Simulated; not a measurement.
```
! title: InH (model cell, started as layered BN type): phonons and vibrational spectra
! method: DFT PBE, scalar-relativistic, plane waves, PAW
! program: unnamed code
! settings of one run: cutoff 420 eV, 12×12×6 k-mesh, 2×2×1 q-mesh, Methfessel-Paxton occupations, smearing width 0.15 eV
! cost: 5 runs, 2.2 min in all on 4 threads of Arm Neoverse V2, shared host (the runs of this entry)
! notes: The structure was built from a prototype and need not be the compound’s stable phase. The program’s warnings: vibrations at or below zero. The q mesh is too sparse to interpolate, so only the solved wavevectors are given. With no gap, or one that is small against the smearing, the frequencies hang on the k mesh and the smearing, most of all near Kohn anomalies. The starting cell was built on a prototype and not taken from a measurement, so the phase need not exist. These are harmonic frequencies at zero temperature: anharmonic shifts, linewidths and thermal expansion are left out.
! space group after relaxation (within 0.01 Å): P6_3/mmc
! volume per atom: 18.2 Å³
! electronic character: no gap on this mesh
! highest optical mode at the zone centre (no LO-TO term): 488 cm⁻¹
! lowest optical zone-centre mode: -851 cm⁻¹
! lowest mode on the q mesh (acoustic modes at Γ apart): -922 cm⁻¹
! imaginary modes on the 2×2×1 q mesh: yes
CELL_PARAMETERS angstrom
3.77220 0.00000 0.00000
-1.88610 3.26682 0.00000
0.00000 0.00000 5.89139
ATOMIC_POSITIONS crystal
In 0.33333 0.66667 0.25000
In 0.66667 0.33333 0.75000
H 0.66667 0.33333 0.25000
H 0.33333 0.66667 0.75000
```

[Logs are printed without paths, hosts, clocks, repeated set-up lines and the standing remarks that a program may print on its own settings, such as how far it seeks lower states.]

[Hosts, paths, dates, database ids (printed as entryN), source tags and the programs' standing remarks are cut or masked in the printed files.]
